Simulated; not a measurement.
# Dielectric response of Li2O (111) films, part 4 of 4

Aim: the electronic and static ε of antifluorite Li2O (111) from films of several thicknesses in a field.

Plane-wave DFT, r2SCAN, built-in PAW.

So far. Step 19 (Response with the atoms held, 15 atoms, units 5): The induced dipole is that of a conductor 9.53 Å thick. Step 20 (Field on, atoms free, 15 atoms, units 5, field 0.05 V/Å): The dipole is 0.0320 e·Å, and the gap on the mesh 3.421 eV.

### Step 21. Relaxing in the field, 15 atoms, units 5, field -0.05 V/Å

The opposite sign, again from the field-free geometry; the difference of the two cancels what relaxes without a field.

input.yaml

```yaml
crystal:
  lattice:
    - [3.2668333279, -2.9e-09, 0.0]
    - [-1.6334166614, 2.8291606533, 0.0]
    - [0.0, 0.0, 30.0031120965]
  atoms:
    - { symbol: Li, position: [0.6666666667, 0.3333333333, 0.3042248976] }
    - { symbol: O, position: [0.3333333333, 0.6666666667, 0.3246982259] }
    - { symbol: Li, position: [0.0, 0.0, 0.3467400088] }
    - { symbol: Li, position: [0.3333333333, 0.6666666667, 0.3906325168] }
    - { symbol: O, position: [0.0, 0.0, 0.412479561] }
    - { symbol: Li, position: [0.6666666667, 0.3333333333, 0.4343274102] }
    - { symbol: Li, position: [0.0, 0.0, 0.4781476458] }
    - { symbol: O, position: [0.6666666667, 0.3333333333, 0.5] }
    - { symbol: Li, position: [0.3333333333, 0.6666666667, 0.5218523544] }
    - { symbol: Li, position: [0.6666666667, 0.3333333333, 0.5656725898] }
    - { symbol: O, position: [0.3333333333, 0.6666666667, 0.5875204392] }
    - { symbol: Li, position: [0.0, 0.0, 0.6093674836] }
    - { symbol: Li, position: [0.3333333333, 0.6666666667, 0.6532599912] }
    - { symbol: O, position: [0.0, 0.0, 0.6753017737] }
    - { symbol: Li, position: [0.6666666667, 0.3333333333, 0.6957751019] }
kpoints:
  mp_grid: { grid: [12, 12, 1] }
hamiltonian:
  xc: r2scan
scf:
  occupations: { method: fixed }
  convergence: { dr2_threshold: 1.0e-10 }
efield:
  axis: 3
  dipole_correction: true
  ramp_position: 0.97
  ramp_width: 0.06
  amplitude: -0.05
relax:
  f_tol: 0.0006
  max_steps: 70
output:
  write_potential: true
  write_density: true
  volumetric_format: npy
```

Run with:

```
$ dft run input.yaml --threads 4 --pin off --max-ram 12288MiB --backend cpu --events-out ev --progress --plain --runs-dir out
```

Numbers of over 12 decimals in the logs are rounded to 6 here.

Log:

```text
[...]
Crystal: 15 atoms, lattice volume = 277.301 Å³
Basis set: ecut = 500 eV, 6955 PW (Γ), exchange–correlation on 96×96×900 points (64 copies of the dense FFT grid, shifted against one another)
Bands: 45, of which v1, the nominal top of the filled ones, is band 30 counted from 1 (29 counted from 0)
Symmetry: 6 space group operations
k-points: 19 of 144 (time reversal used)
[...]
- { symbol: O, position: [0.666667, 0.333333, 0.500056] }
    - { symbol: Li, position: [0.333333, 0.666667, 0.521834] }
    - { symbol: Li, position: [0.666667, 0.333333, 0.565655] }
    - { symbol: O, position: [0.333333, 0.666667, 0.587576] }
    - { symbol: Li, position: [0, 0, 0.609347] }
    - { symbol: Li, position: [0.333333, 0.666667, 0.653243] }
    - { symbol: O, position: [0, 0, 0.675353] }
    - { symbol: Li, position: [0.666667, 0.333333, 0.695713] }
[key lines of the parts left out:]
SCF converged after 4 iterations
Free energy (F): -4910.188713 eV
Fermi energy:    -1.197687 eV
Dipole field:    D = -0.020875 V/Å  (p = -0.031991 e·Å, saw-weighted, corrected)
```

Run time: 59 s. Hardware: 4 threads of Arm Neoverse V1, shared host; peak memory 1.2 GiB.

The relaxation took 4 steps and lowered the energy by 1.9e-4 eV; the largest force on the free atoms ends at 1.9e-4 eV/Å.

The dipole is -0.0320 e·Å, and the gap on the mesh 3.421 eV.

### Step 22. Response with the atoms relaxed, 15 atoms, units 5

This step: plane-wave DFT, r2SCAN, built-in PAW; response to a field along the normal, atoms relaxed.

Local field over the applied field, running mean. From the potentials at -0.05 and 0.05 V/Å; running mean over 2.667 Å, taken twice. Table of local field over applied field by z:

| z (Å) | local field over applied field |
| --- | --- |
| 5 | 0.994 |
| 6 | 0.968 |
| 7 | 0.785 |
| 8 | 0.518 |
| 9 | 0.198 |
| 10 | 0.126 |
| 11 | 0.121 |
| 12 | 0.158 |
| 13 | 0.146 |
| 14 | 0.147 |
| 15 | 0.148 |
| 16 | 0.147 |
| 17 | 0.146 |
| 18 | 0.158 |
| 19 | 0.121 |
| 20 | 0.126 |
| 21 | 0.197 |
| 22 | 0.517 |
| 23 | 0.784 |
| 24 | 0.968 |
| 25 | 0.994 |

The induced dipole is that of a conductor 12.53 Å thick.

### Step 23. Electronic ε from the series

This step: plane-wave DFT, r2SCAN, built-in PAW; permittivity from the thickness series, atoms held.

Each added layer adds t(1 − 1/ε) to the dipole term, so the slope against thickness gives ε without a choice of where the film ends.

This step gave:

- slope: 0.6333
- intercept of the fit: 2.094 Å
- ε of the interior: 2.727

The equivalent conductor thickness by distance between the outer atoms:

| distance between the outer atoms (Å) | equivalent conductor thickness (Å) |
| --- | --- |
| 3.87 | 4.54 |
| 6.50 | 6.21 |
| 11.75 | 9.53 |

By hand, from the thinnest and the thickest film: slope = (9.533 − 4.543) / (11.748 − 3.869) = 0.633, so ε = 1/(1 − 0.633) = 2.73.

### Step 24. Static ε from the series

This step: plane-wave DFT, r2SCAN, built-in PAW; permittivity from the thickness series, atoms relaxed.

The same fit for the relaxed films. The nearer its slope lies to 1, the more ε hangs on small errors.

This step gave:

| Item | Value |
| --- | --- |
| slope | 0.8535 |
| intercept of the fit | 2.499 Å |
| ε of the interior | 6.828 |

Equivalent conductor thickness against distance between the outer atoms:

| distance between the outer atoms (Å) | equivalent conductor thickness (Å) |
| --- | --- |
| 3.87 | 5.80 |
| 6.50 | 8.04 |
| 11.75 | 12.5 |

By hand, from the thinnest and the thickest film: slope = (12.526 − 5.802) / (11.748 − 3.869) = 0.853, so ε = 1/(1 − 0.853) = 6.82. One nm of such a film has the capacitance of 3.9/6.82 = 0.57 nm of SiO₂ (its equivalent oxide thickness).

### Step 25. A changed input

This step: plane-wave DFT, r2SCAN, built-in PAW, but for the change named below.

System of this step: Li2O (111), 2 units. The cell holds 6 atoms: 4 Li and 2 O. Its edges and angles: a = 3.267 Å, b = 3.267 Å, c = 22.001 Å, α = 90.0°, β = 90.0°, γ = 120.0°. It derives from Li2O (antifluorite Li2O). Vacuum lies along c.

An input spoilt on purpose, to show how the run answers: it repeats the earlier run at 0.05 V/Å, 2 units with magnetization.spin_polarized to [1, 2], and scf.max_iter set to 60.

input.yaml

```yaml
crystal:
  lattice:
    - [3.2668333279, -2.9e-09, 0.0]
    - [-1.6334166614, 2.8291606533, 0.0]
    - [0.0, 0.0, 22.0010373655]
  atoms:
    - { symbol: Li, position: [0.6666666667, 0.3333333333, 0.4120724282] }
    - { symbol: O, position: [0.3333333333, 0.6666666667, 0.4399728104] }
    - { symbol: Li, position: [0.0, 0.0, 0.4700201971] }
    - { symbol: Li, position: [0.3333333333, 0.6666666667, 0.5299798002] }
    - { symbol: O, position: [0.0, 0.0, 0.5600271911] }
    - { symbol: Li, position: [0.6666666667, 0.3333333333, 0.587927573] }
kpoints:
  mp_grid: { grid: [12, 12, 1] }
hamiltonian:
  xc: r2scan
scf:
  occupations: { method: fixed }
  convergence: { dr2_threshold: 1.0e-10 }
  max_iter: 60
efield:
  axis: 3
  dipole_correction: true
  ramp_position: 0.97
  ramp_width: 0.06
  amplitude: 0.05
output:
  write_potential: true
  write_density: true
  volumetric_format: npy
magnetization:
  spin_polarized: [1, 2]
```

Log:

```text
Error: YAML parse error: error: line 32 column 19: expected string scalar
  --> <input>:32:19
   |
30 |   volumetric_format: npy
31 | magnetization:
32 |   spin_polarized: [1, 2]
   |                   ^ expected string scalar
```

Wall time 0.02 s (4 threads); peak memory 0.022 GiB.

The input was rejected at the start.

The program's message: “Error: YAML parse error: error: line 32 column 19: expected string scalar”

The fault put into the input: a value of the wrong type.

### Step 26. The same run with other settings

This step: plane-wave DFT, r2SCAN, built-in PAW.

Another changed input: it repeats the earlier run at 0.05 V/Å, 2 units with scf.n_extra_bands to 1, accuracy to low, scf.occupations.method from fixed to gaussian and scf.occupations.width to 0.3.

Changes to input.yaml since step 25:

```diff
@@ -17,5 +17,5 @@
 scf:
-  occupations: { method: fixed }
+  occupations: { method: gaussian, width: 0.3 }
   convergence: { dr2_threshold: 1.0e-10 }
-  max_iter: 60
+  n_extra_bands: 1
 efield:
@@ -30,3 +30,2 @@
   volumetric_format: npy
-magnetization:
-  spin_polarized: [1, 2]
+accuracy: low
```

Log:

```text
settings of this run that can trade accuracy for cost: accuracy: low. Do not mix this run's numbers with those of runs without the same settings; the input reference describes each key
[...]
Crystal: 6 atoms, lattice volume = 203.342 Å³
Basis set: ecut = 500 eV, 5079 PW (Γ), exchange–correlation on 72×72×486 points (27 copies of the dense FFT grid, shifted against one another)
Bands: 13, of which v1, the nominal top of the filled ones, is band 12 counted from 1 (11 counted from 0)
Symmetry: 6 space group operations
k-points: 19 of 144 (time reversal used)
[...]
SCF iter   1: F=—  HF=-1963.442001 eV  |F-HF|=—  |Δ(HF+E_count)|=         —  Δρ=4.16e-3  dr2=4.33e-2  dr2_τ=1.16e-1  ethr=1.77e-3  p=-0.000 e·Å  D=-1.98e-8 V/Å  ΔV_dip=0.00 eV  dr2_dipole=3.55e-4  V_vac-E_F(+/−)=3.26/2.26 eV  ⟨swp⟩=4.6  Hψ=1313  notcnv=0
[...]
SCF iter  10: F=-1963.606505 eV  HF=-1963.606505 eV  |F-HF|=2.25e-11  |Δ(HF+E_count)|=  2.77e-10  Δρ=2.51e-7  dr2=7.87e-11  dr2_τ=1.04e-11  ethr=1.00e-12  p=0.012 e·Å  D=1.03e-2 V/Å  ΔV_dip=-0.23 eV  dr2_dipole=1.52e-12  V_vac-E_F(+/−)=2.85/2.08 eV  ⟨swp⟩=2.2  Hψ=843  notcnv=0
SCF 1 converged in 10 iterations: F = -1963.606505 eV  dr2 = 7.87e-11
[...]
SCF converged after 10 iterations
Free energy (F): -1963.606505 eV
[...]
Internal energy: -1963.606505 eV  (E = F + TS)
E sigma→0 (E₀):  -1963.606505 eV
Fermi energy:    -0.852572 eV
Dipole field:    D = 0.010326 V/Å  (p = 0.011604 e·Å, saw-weighted, corrected)
Work function:   not extracted (applied field tilts the vacuum); planar V_es + V_field profile in the machine report
[...]
--- Band table (eV; the first three rows and the last of 19) ---
  k-point 0: bands = [... 8 lower, -2.8000, -2.8000, -2.5599, -2.5599, 0.8226]
  k-point 1: bands = [... 8 lower, -2.8974, -2.8683, -2.7057, -2.5965, 0.9524]
  k-point 2: bands = [... 8 lower, -3.0672, -3.0413, -2.9915, -2.7016, 1.3295]
  k-point 18: bands = [... 8 lower, -4.1718, -3.6647, -3.2363, -3.1951, 5.3688]
[...]
```

The job ended after 4.9 s (4 threads; peak memory 0.57 GiB).

| quantity | this run | earlier run | difference |
| --- | --- | --- | --- |
| dipole along the normal (e·Å) | 0.01160 | 0.01160 | 9.1e-7 |
| gap on the k-mesh (eV) | 3.383 | 3.382 | 5.6e-5 |

Nothing in the table moves by 0.01 in its unit (for the dipole 0.5 % and 5e-5 e·Å). The run took 10 SCF cycles against 11.

The change did no harm here.

### Step 27. Results

```yaml
electronic_eps_from_the_thickness_series: 2.73
static_eps_from_the_thickness_series: 6.83
local_electronic_eps_middle_of_5_units: 2.73
```

The films give an electronic ε of 2.73 and a static ε of 6.83. The slope of the series and the field inside the thickest film give 2.73 and 2.73, in agreement. Ions raise ε from 2.73 to 6.83. The in-plane lattice constants are held at typed bulk values. Semilocal functionals tend to overestimate the electronic ε a little.

[Logs are printed without paths, hosts, clocks, repeated set-up lines and the standing remarks that a program may print on its own settings, such as how far it seeks lower states.]

[Hosts, paths, dates, database ids (printed as entryN), source tags and the programs' standing remarks are cut or masked in the printed files.]

[Maps of the electrostatic potential energy from the program leave out the sawtooth potential of an applied field or a dipole correction, so their vacuum need not be flat; planar profiles and work functions include it.]
